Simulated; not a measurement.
# How settings change the result for generalised stacking fault on (110) of a LiCl-LiBr solid solution (56 atoms), part 2 of 3

One fixed geometry of generalised stacking fault on (110) of a LiCl-LiBr solid solution (56 atoms) is solved on a ladder of settings. A setting counts as converged where the r.m.s. difference of forces stays under 1 % of the r.m.s. force.

Kohn-Sham DFT, PBE, PAW (set soft_2), plane waves.

The cell: 28 Li, 10 Br and 18 Cl. The cell is under 6 Å thick along one periodic direction. The host structure and its lattice constant were typed by rule, without a check against the phase diagram.

So far. Step 3 (Cutoff 200 eV): Forces differ from the reference by 10 meV/Å r.m.s., 3.1 % of their size, over a tolerance of 1 %; the energy by +396 meV/atom, the pressure by +0.39 GPa and the gap by +0.092 eV. The setting is coarser than the default on purpose. Step 4 (Functional LDA): Forces differ from the reference by 21 meV/Å r.m.s., 6.3 % of their size; the pressure by -3.3 GPa and the gap by -0.33 eV.

### 5. Support functions low

With localised support functions most steps grow linearly with size, though the diagonalisation grows faster unless the density matrix is cut; this run measures error and cost at this size. The level low gives here a grid of 36×24×120 points and a radius of 3.97 Å.

This step: Kohn-Sham DFT, PBE, PAW (set soft_2), localised support functions (low).

File input.yaml:

```yaml
crystal:
  lattice:
    - [7.44767, 0.0, 0.0]
    - [0.0, 5.2663, 0.0]
    - [2.48253, 0.0, 26.26686]
  atoms:
    [... the 56 atom lines of step 2 ...]
kpoints:
  mp_grid: { grid: [2, 3, 1] }
hamiltonian:
  xc: pbe
scf:
  occupations: { method: gaussian, width: 0.025 }
  eigensolver: { kind: { support_functions: { accuracy: low } } }
  mixing: { beta: 0.2 }
  max_iter: 150
output:
  forces: true
  stress: true
```

Command:

```bash
$ dft run input.yaml --threads 4 --pin off --max-ram 8192MiB --backend cpu --events-out ev --progress --plain --runs-dir out
```

Numbers of over 12 decimals in the logs are rounded to 6 here.

What it wrote:

```text
Warning: scf.eigensolver.kind.support_functions: disabling space-group detection — the functions' gradient is summed over unrotated k-points, so no spatial operation reduces the k-mesh or symmetrises the density; time reversal is kept, so that k and −k are solved as one point where they differ and the mesh holds both, and exact exchange and, on two spinor components, a DFT+U term hold to it where the run has them: [...]
settings of this run that can trade accuracy for cost: scf.eigensolver.kind.support_functions; scf.eigensolver.kind.support_functions.accuracy: low [...]
[...]
Crystal: 56 atoms, lattice volume = 1030.230 Å³
Basis set: ecut = 420 eV, 20177 PW (Γ), exchange–correlation on 100×72×360 points (8 copies of the dense FFT grid, shifted against one another)
Bands: 168, of which v1, the nominal top of the filled ones, is band 140 counted from 1 (139 counted from 0)
Symmetry: 1 space group operations
k-points: 4 of 6 (time reversal used)
[...]
Eigensolver: Support functions (low, 36×24×120 points, laid for a spacing of at most 0.228497 Å, radius 3.967917 Å, 3 species' potentials softened for the grid, 3 wholly corrected for its errors in the mean over positions, 3 with the egg-box correction, energy correction by stochastic trace)
[...]
SCF iter   1: F=—  HF=-53085.523614 eV  |F-HF|=—  |Δ(HF+E_count)|=         —  Δρ=2.53e-2  dr2=6.64e0  ethr=1.00e-1
[...]
SCF iter  14: F=—  HF=-53088.603795 eV  |F-HF|=—  |Δ(HF+E_count)|=   3.16e-4  Δρ=5.09e-5  dr2=2.29e-5  ethr=1.28e-8  κ⁻¹=5.5e-6(r=7)
SCF iter  15: F=-53088.604080 eV  HF=-53088.604078 eV  |F-HF|=2.05e-6  |Δ(HF+E_count)|=   2.83e-4  Δρ=1.36e-5  dr2=2.15e-6  ethr=8.17e-9
SCF 1 converged in 15 iterations: F = -53088.610248 eV  dr2 = 2.15e-6
[...]
SCF converged after 15 iterations
Stability not checked: this state was not tested for a lower state beside it, because the mixer in use, unlike msr1, does not test its closes by its own steps (another_mixer; see scf.mixing.algorithm and scf.lower_state_search)
Free energy (F): -53088.610248 eV
[...]
Internal energy: -53088.610248 eV  (E = F + TS)
E sigma→0 (E₀):  -53088.610248 eV
Fermi energy:    4.796091 eV
[...]
Σ components = -53088.610248   (vs F -53088.610248, Δ=0.00e0)
--- Forces (eV/Å), atoms counted from 1 ---
  atom   1  Li    -0.38223666    -0.00135847    -1.61997287
  atom   2  Br     0.57977574    -0.00975340     1.43184701
  atom   3  Li     0.00873844     0.00752203     0.18669653
  atom   4  Cl     0.08416503    -0.01450023     0.01987238
[...]
atom  56  Br    -0.58530944    -0.03215931    -1.61372294
  max |Σ_I F_I| component: 8.86e-4 eV/Å
--- Stress (GPa, compression-positive) ---
        0.770591      -0.004172       0.560700
       -0.004172       0.664408       0.000819
        0.560699       0.000819       1.782264
  P = ⅓ Tr σ = 1.0724 GPa (10.724 kbar)
--- Band table (eV) ---
[...]
guard bands above this table: 24 of the run's 168 bands (output.publish_guard_bands: true publishes all)
[...]
```

It took 82 s on 4 threads of Arm Neoverse V2, shared host; peak memory 1.5 GiB; 5.1 min of CPU time.

The program notes that the band table was not solved further than the SCF left it and it switched symmetry off.

Keys that differ from the reference: support_functions.accuracy = "low", scf.max_iter = 150 and scf.mixing.beta = 0.2.

Forces differ from the reference by 0.12 meV/Å r.m.s., 0.036 % of their size, well within a tolerance of 1 %; the energy by -0.25 meV/atom. It took 82 s and 15 cycles; the reference's time can't be set against it, since the two runs asked for unlike analyses.

### 6. Support functions medium

The level medium is asked for. Here it resolves to the same grid and radius as in the run with support functions low, so the basis is not new.

This step: Kohn-Sham DFT, PBE, PAW (set soft_2), localised support functions (medium).

input.yaml, the sections that differ from step 5:

```yaml
scf:
  occupations: { method: gaussian, width: 0.025 }
  eigensolver: { kind: { support_functions: { accuracy: medium } } }
  mixing: { beta: 0.2 }
  max_iter: 150
# crystal, kpoints, hamiltonian, output: as in step 5
```

What it wrote:

```text
[...]
Crystal: 56 atoms, lattice volume = 1030.230 Å³
Basis set: ecut = 420 eV, 20177 PW (Γ), exchange–correlation on 100×72×360 points (8 copies of the dense FFT grid, shifted against one another)
Bands: 168, of which v1, the nominal top of the filled ones, is band 140 counted from 1 (139 counted from 0)
Symmetry: 1 space group operations
k-points: 4 of 6 (time reversal used)
[...]
Eigensolver: Support functions (medium, 36×24×120 points, laid for a spacing of at most 0.228497 Å, radius 3.967917 Å, 3 species' potentials softened for the grid, 3 wholly corrected for its errors in the mean over positions, 3 with the egg-box correction, energy correction by stochastic trace)
[...]
SCF iter   1: F=—  HF=-53085.523614 eV  |F-HF|=—  |Δ(HF+E_count)|=         —  Δρ=2.53e-2  dr2=6.64e0  ethr=1.00e-1
[...]
SCF iter  16: F=—  HF=-53088.604329 eV  |F-HF|=—  |Δ(HF+E_count)|=   2.50e-4  Δρ=1.46e-5  dr2=2.56e-6  ethr=7.69e-10  κ⁻¹=1.4e-6(r=7)
SCF iter  17: F=-53088.604550 eV  HF=-53088.604550 eV  |F-HF|=2.21e-7  |Δ(HF+E_count)|=   2.21e-4  Δρ=6.19e-6  dr2=4.59e-7  ethr=7.69e-10
SCF 1 converged in 17 iterations: F = -53088.610255 eV  dr2 = 4.59e-7
[...]
SCF converged after 17 iterations
[...]
Free energy (F): -53088.610255 eV
[...]
Internal energy: -53088.610255 eV  (E = F + TS)
E sigma→0 (E₀):  -53088.610255 eV
Fermi energy:    4.796151 eV
[...]
Σ components = -53088.610255   (vs F -53088.610255, Δ=0.00e0)
--- Forces (eV/Å), atoms counted from 1 ---
  atom   1  Li    -0.38223187    -0.00135747    -1.62005618
  atom   2  Br     0.57977406    -0.00975032     1.43199372
  atom   3  Li     0.00871995     0.00753030     0.18662212
  atom   4  Cl     0.08423848    -0.01451263     0.01991725
[...]
atom  56  Br    -0.58531645    -0.03217642    -1.61383720
  max |Σ_I F_I| component: 7.44e-4 eV/Å
--- Stress (GPa, compression-positive) ---
        0.770273      -0.004182       0.560725
       -0.004182       0.664113       0.000831
        0.560724       0.000831       1.782011
  P = ⅓ Tr σ = 1.0721 GPa (10.721 kbar)
--- Band table (eV) ---
[...]
```

The job ended after 90 s (4 threads; peak memory 1.5 GiB).

Keys that differ from the reference: support_functions.accuracy = "medium", scf.max_iter = 150 and scf.mixing.beta = 0.2.

Forces differ from the reference by 0.10 meV/Å r.m.s., 0.031 % of their size, well within a tolerance of 1 %; the energy by -0.25 meV/atom. It took 90 s and 17 cycles; the reference's time can't be set against it, since the two runs asked for unlike analyses.

### 7. Cutoff 300 eV

A lower cutoff means fewer plane waves; the question is what that does to the forces. It goes from 420 to 300 eV.

This step: Kohn-Sham DFT, PBE, PAW (set soft_2), plane waves.

input.yaml, the sections that differ from step 6:

```yaml
scf:
  occupations: { method: gaussian, width: 0.025 }
output:
  forces: true
  stress: true
  populations: true
  dos:
    method: { smearing: { sigma: 0.15 } }
    de: 0.1
    projected: { site_lists: { Br: [Br], Cl: [Cl], Li: [Li] } }
  eigenvalues: true
basis:
  ecutwfc: "300 eV"
# crystal, kpoints, hamiltonian: as in step 6
```

What it wrote:

```text
[...]
Crystal: 56 atoms, lattice volume = 1030.230 Å³
Basis set: ecut = 300 eV, 12209 PW (Γ), exchange–correlation on 90×60×300 points (8 copies of the dense FFT grid, shifted against one another)
Bands: 196, of which v1, the nominal top of the filled ones, is band 140 counted from 1 (139 counted from 0)
Symmetry: 1 space group operations
[...]
k-points: 4 of 6 (time reversal used)
[...]
SCF iter   1: F=—  HF=-53088.129974 eV  |F-HF|=—  |Δ(HF+E_count)|=         —  Δρ=1.11e-3  dr2=9.00e-3  ethr=1.77e-3  ⟨swp⟩=7.8  Hψ=3773  notcnv=0  defer=126
[...]
SCF iter   8: F=-53088.121846 eV  HF=-53088.121846 eV  |F-HF|=4.80e-10  |Δ(HF+E_count)|=   9.53e-8  Δρ=8.64e-7  dr2=9.78e-9  ethr=3.57e-11  ⟨swp⟩=23.0  Hψ=5850  notcnv=0
SCF 1 converged in 8 iterations: F = -53088.121846 eV  dr2 = 9.78e-9
[...]
SCF converged after 8 iterations
Free energy (F): -53088.121846 eV
[...]
Internal energy: -53088.121846 eV  (E = F + TS)
E sigma→0 (E₀):  -53088.121846 eV
Fermi energy:    4.797864 eV
[...]
--- Forces (eV/Å), atoms counted from 1 ---
  atom   1  Li    -0.38229836    -0.00124776    -1.62139158
  atom   2  Br     0.58057676    -0.00971622     1.43226424
  atom   3  Li     0.00861832     0.00749387     0.18678524
  atom   4  Cl     0.08453412    -0.01437479     0.02001134
  atom   5  Li    -0.14688528    -0.00042377    -0.14394204
  atom   6  Cl     0.02506991     0.00784015    -0.00853428
  atom   7  Li    -0.11926128    -0.01889380     0.11196566
  atom   8  Cl    -0.00387740    -0.02827245     0.02915407
  atom   9  Li    -0.01301002     0.00032146     0.01398450
  atom  10  Cl     0.02721777    -0.01287636    -0.02157089
  atom  11  Li    -0.01269088    -0.00494955    -0.01148691
  atom  12  Cl     0.05904101     0.03279819    -0.00409039
  atom  13  Li    -0.00753121    -0.00188740     0.00707549
  atom  14  Cl     0.06408433     0.01018533     0.14793889
[...]
atom  55  Li     0.23328260     0.00726851     0.06469822
  atom  56  Br    -0.58608673    -0.03215573    -1.61507314
  max |Σ_I F_I| component: 2.49e-4 eV/Å
--- Stress (GPa, compression-positive) ---
        0.763570      -0.004187       0.561182
       -0.004187       0.659262       0.000897
        0.561181       0.000897       1.776455
  P = ⅓ Tr σ = 1.0664 GPa (10.664 kbar)
--- Band table (eV) ---
[...]
--- Löwdin populations: 56 sites ---
  site symbol       q [e]
     0     Li      2.3244
     1     Br      7.5588
     2     Li      2.3401
[...]
55     Br      7.5576
  spilling = 0.006218 (of n_electrons = 280.000000)
```

Elapsed: 32 s, on 4 threads; peak memory 2 GiB; 99 s of CPU time.

Forces differ from the reference by 0.48 meV/Å r.m.s., 0.14 % of their size, well within a tolerance of 1 %; the energy by +8.5 meV/atom and the gap by +0.0062 eV. The setting is coarser than the default on purpose.

### 8. Norm-conserving potentials (1034 eV)

The potentials are swapped, which tests an error that a higher cutoff doesn't remove. Both sets freeze the same number of core electrons. Besides, the cutoff goes from 420 to 1034 eV.

This step: Kohn-Sham DFT, PBE, norm-conserving pseudopotentials, plane waves.

input.yaml, the sections that differ from step 7:

```yaml
hamiltonian:
  xc: pbe
  pseudopotentials: { kind: nc }
output:
  forces: true
  stress: true
  populations: true
  dos:
    method: { smearing: { sigma: 0.08 } }
    de: 0.1
    projected: { site_lists: { Br: [Br], Cl: [Cl], Li: [Li] } }
  eigenvalues: true
# crystal, kpoints, scf: as in step 7
# basis: removed
```

What it wrote:

```text
[...]
Crystal: 56 atoms, lattice volume = 1030.230 Å³
Basis set: ecut = 1034.032677 eV, 77797 PW (Γ), exchange–correlation on 160×120×576 points (8 copies of the dense FFT grid, shifted against one another)
Bands: 196, of which v1, the nominal top of the filled ones, is band 140 counted from 1 (139 counted from 0)
Symmetry: 1 space group operations
[...]
k-points: 4 of 6 (time reversal used)
[...]
SCF iter   1: F=—  HF=-18972.373124 eV  |F-HF|=—  |Δ(HF+E_count)|=         —  Δρ=3.49e-2  dr2=9.39e0  ethr=3.10e-3  ⟨swp⟩=9.5  Hψ=4455  notcnv=0  defer=124
[...]
SCF iter   8: F=—  HF=-18968.397234 eV  |F-HF|=—  |Δ(HF+E_count)|=   5.53e-7  Δρ=2.64e-6  dr2=1.05e-7  ethr=5.83e-10  ⟨swp⟩=2.0  Hψ=990  notcnv=0  defer=199
SCF iter   9: F=-18968.397234 eV  HF=-18968.397234 eV  |F-HF|=6.18e-9  |Δ(HF+E_count)|=   1.19e-7  Δρ=9.37e-7  dr2=1.33e-8  ethr=3.57e-11  ⟨swp⟩=26.2  Hψ=7645  notcnv=0
SCF 1 converged in 9 iterations: F = -18968.397234 eV  dr2 = 1.33e-8
SCF converged after 9 iterations
Free energy (F): -18968.397234 eV
[...]
Internal energy: -18968.397234 eV  (E = F + TS)
E sigma→0 (E₀):  -18968.397234 eV
Fermi energy:    4.758977 eV
[...]
Σ components = -18968.397234   (vs F -18968.397234, Δ=0.00e0)
--- Forces (eV/Å), atoms counted from 1 ---
  atom   1  Li    -0.38292464    -0.00138229    -1.62207590
  atom   2  Br     0.58062284    -0.00974199     1.43412212
  atom   3  Li     0.00875504     0.00756734     0.18677487
  atom   4  Cl     0.08408548    -0.01445622     0.01972946
[...]
atom  56  Br    -0.58628196    -0.03214274    -1.61611806
  max |Σ_I F_I| component: 1.33e-5 eV/Å
--- Stress (GPa, compression-positive) ---
        0.763106      -0.004218       0.561844
       -0.004218       0.654985       0.000923
        0.561844       0.000923       1.777030
  P = ⅓ Tr σ = 1.0650 GPa (10.650 kbar)
--- Band table (eV) ---
[...]
--- Löwdin populations: 56 sites ---
  site symbol       q [e]
     0     Li      2.3227
     1     Br      7.5865
     2     Li      2.3397
[...]
55     Br      7.5851
  spilling = 0.006212 (of n_electrons = 280.000000)
```

Elapsed: 2.2 min, on 4 threads; peak memory 4.9 GiB; 8.4 min of CPU time.

The program notes that it cut back its work space to fit the memory limit.

Forces differ from the reference by 0.49 meV/Å r.m.s., 0.15 % of their size. It took 2.2 min and 9 cycles; the reference's time can't be set against it, since the two runs asked for unlike analyses.

### 9. A run with a doubtful setting

A doubtful change is made on purpose, to see how the program answers.

This step: Kohn-Sham DFT, HSE06, PAW (set soft_2), localised support functions (low).

File input.yaml:

```yaml
crystal:
  lattice:
    - [7.44767, 0.0, 0.0]
    - [0.0, 5.2663, 0.0]
    - [2.48253, 0.0, 26.26686]
  atoms:
    [... the 56 atom lines of step 2 ...]
kpoints:
  mp_grid: { grid: [2, 1, 1] }
hamiltonian:
  xc: hse06
scf:
  occupations: { method: gaussian, width: 0.025 }
  eigensolver: { kind: { support_functions: { accuracy: low } } }
  mixing: { beta: 0.2 }
  max_iter: 75
output:
  forces: true
```

What it wrote:

```text
Error: scf.eigensolver.kind.support_functions with hamiltonian.xc: <hybrid> without kpoints.mp_grid.grid: [1, 1, 1] (or any other sampling of one point, a kspacing among them) — on support functions exact exchange is summed at the zone centre alone; use one point without a shift, or scf.eigensolver.kind: auto
```

Run time: 0.03 s. Hardware: 4 threads; peak memory 0.031 GiB.

The run ended with an error.

The program's message: “Error: scf.eigensolver.kind.support_functions with hamiltonian.xc: <hybrid> without kpoints.mp_grid.grid: [1, 1, 1] (or any other sampling of one point, a kspacing among them) — on support functions e …”

The fault in the input: a hybrid on a k-mesh with support functions (hamiltonian.xc = "hse06", kpoints.mp_grid.grid = [2, 1, 1], support_functions.accuracy = "low" and scf.mixing.beta = 0.2). The fix is to run the hybrid at Γ alone.

### 10. Other settings

Changed here: basis.ecutrho_ratio = 6, magnetization.spin_polarized = true and scf.initial_density.chi_scale = 0.3.

This step: Kohn-Sham DFT, PBE, PAW (set soft_2), plane waves.

File input.yaml:

```yaml
crystal:
  lattice:
    - [7.44767, 0.0, 0.0]
    - [0.0, 5.2663, 0.0]
    - [2.48253, 0.0, 26.26686]
  atoms:
    [... the 56 atom lines of step 2 ...]
kpoints:
  mp_grid: { grid: [2, 3, 1] }
hamiltonian:
  xc: pbe
scf:
  occupations: { method: gaussian, width: 0.025 }
  initial_density: { chi_scale: 0.3 }
output:
  forces: true
  stress: true
  populations: true
  dos:
    method: { smearing: { sigma: 0.1 } }
    de: 0.1
    projected: { site_lists: { Br: [Br], Cl: [Cl], Li: [Li] } }
  eigenvalues: true
basis:
  ecutrho_ratio: 6
magnetization:
  spin_polarized: true
```

What it wrote:

```text
[...]
Crystal: 56 atoms, lattice volume = 1030.230 Å³
Basis set: ecut = 420 eV, 20177 PW (Γ), exchange–correlation on 128×90×432 points (8 copies of the dense FFT grid, shifted against one another)
Bands: 196, of which v1, the nominal top of the filled ones, is band 140 counted from 1 (139 counted from 0)
Symmetry: 1 space group operations
[...]
k-points: 4 of 6 (time reversal used)
[...]
SCF iter   1: F=—  HF=-53151.505723 eV  |F-HF|=—  |Δ(HF+E_count)|=         —  Δρ=7.16e-2 (↑7.16e-2 ↓7.16e-2)  dr2=5.25e3  dr2_m=0.00e0  M=0.000 μB ∫|m|=0.000 μB  β_m=0.30  ethr=3.10e-3  ⟨swp⟩=10.2  Hψ=4471  notcnv=0  defer=49
[...]
spin=Collinear: Kerker preconditioning applied to the charge; magnetization (m = ρ↑ − ρ↓) channel mixes plain (no charge-response kernel on spin).
SCF iter   2: F=—  HF=-53105.795980 eV  |F-HF|=—  |Δ(HF+E_count)|=    4.57e1  Δρ=3.22e-2 (↑3.22e-2 ↓3.22e-2)  dr2=1.59e2  dr2_m=0.00e0  M=0.000 μB ∫|m|=0.000 μB  β_m=0.34  ethr=3.10e-3  ⟨swp⟩=3.8  Hψ=1464  notcnv=0  defer=198
[...]
spin=Collinear: Resta preconditioning applied to the charge; magnetization (m = ρ↑ − ρ↓) channel mixes plain (no charge-response kernel on spin).
SCF iter   3: F=—  HF=-53104.748298 eV  |F-HF|=—  |Δ(HF+E_count)|=    1.05e0  Δρ=2.83e-2 (↑2.83e-2 ↓2.83e-2)  dr2=8.59e2  dr2_m=0.00e0  M=0.000 μB ∫|m|=0.000 μB  β_m=0.11  ethr=3.10e-3  ⟨swp⟩=3.0  Hψ=1306  notcnv=0  defer=195  recentre
SCF iter   4: F=—  HF=-53101.647434 eV  |F-HF|=—  |Δ(HF+E_count)|=    3.10e0  Δρ=2.34e-2 (↑2.34e-2 ↓2.34e-2)  dr2=5.26e1  dr2_m=0.00e0  M=0.000 μB ∫|m|=0.000 μB  β_m=0.34  ethr=3.10e-3  ⟨swp⟩=2.5  Hψ=1325  notcnv=0  defer=186
[...]
SCF iter  17: F=—  HF=-53088.596225 eV  |F-HF|=—  |Δ(HF+E_count)|=   3.02e-7  Δρ=3.75e-6 (↑3.75e-6 ↓3.75e-6)  dr2=3.54e-7  dr2_m=0.00e0  M=0.000 μB ∫|m|=0.000 μB  β_m=0.99  ethr=1.87e-9  ⟨swp⟩=2.0  Hψ=740  notcnv=0  defer=203
SCF iter  18: F=-53088.596225 eV  HF=-53088.596225 eV  |F-HF|=6.90e-9  |Δ(HF+E_count)|=   1.62e-7  Δρ=6.66e-7 (↑6.66e-7 ↓6.66e-7)  dr2=1.65e-8  dr2_m=0.00e0  M=0.000 μB ∫|m|=0.000 μB  ethr=3.57e-11  ⟨swp⟩=32.0  Hψ=8195  notcnv=0
SCF 1 converged in 18 iterations: F = -53088.596225 eV  dr2 = 1.65e-8
[...]
SCF converged after 18 iterations
Magnetization: 0.0000 μB (140.0000 up, 140.0000 down)
Absolute magnetization: 0.0000 μB (∫|ρ↑−ρ↓|)
[...]
Per-site moments (μB) at R_I (Å): [(0.0, 0.890189), (0.0, 0.890189), (0.0, 1.083648), (0.0, 1.078344), (0.0, 1.077142), (0.0, 1.082591), (0.0, 1.080605), (0.0, 1.078314), [...]
Free energy (F): -53088.596225 eV
[...]
Internal energy: -53088.596225 eV  (E = F + TS)
E sigma→0 (E₀):  -53088.596225 eV
Fermi energy:    4.796017 eV
[...]
Σ components = -53088.596225   (vs F -53088.596225, Δ=0.00e0)
--- Forces (eV/Å), atoms counted from 1 ---
  atom   1  Li    -0.38222162    -0.00139582    -1.61975953
  atom   2  Br     0.58006661    -0.00972081     1.43181664
  atom   3  Li     0.00856206     0.00756703     0.18643598
  atom   4  Cl     0.08419087    -0.01451242     0.01986347
[...]
atom  56  Br    -0.58548207    -0.03216694    -1.61397264
  max |Σ_I F_I| component: 4.54e-5 eV/Å
--- Stress (GPa, compression-positive) ---
        0.768693      -0.004216       0.560292
       -0.004216       0.662830       0.000921
        0.560291       0.000921       1.780910
  P = ⅓ Tr σ = 1.0708 GPa (10.708 kbar)
--- Band table (eV; the first three rows and the last of 8) ---
[...]
--- Löwdin populations: 56 sites ---
  site symbol       q [e]    m [muB]
     0     Li      2.3243     0.0000
     1     Br      7.5589     0.0000
     2     Li      2.3401     0.0000
[...]
55     Br      7.5577     0.0000
  spilling = 0.006219 (of n_electrons = 280.000000)
```

It took 78 s on 4 threads; peak memory 3.6 GiB; 4.2 min of CPU time.

The program notes that spin was on with no starting moments.

Forces differ from the reference by 0.01 meV/Å r.m.s., 0.0031 % of their size. It took 78 s and 18 cycles; the reference's time can't be set against it, since the two runs asked for unlike analyses. The run ended on the unpolarised solution; from a start without moments that doesn't show that none is preferred.

(Continued in part 3 of 3.)

[Logs are printed without paths, hosts, clocks, repeated set-up lines and the standing remarks that a program may print on its own settings, such as how far it seeks lower states.]

[Hosts, paths, dates, database ids (printed as entryN), source tags and the programs' standing remarks are cut or masked in the printed files.]
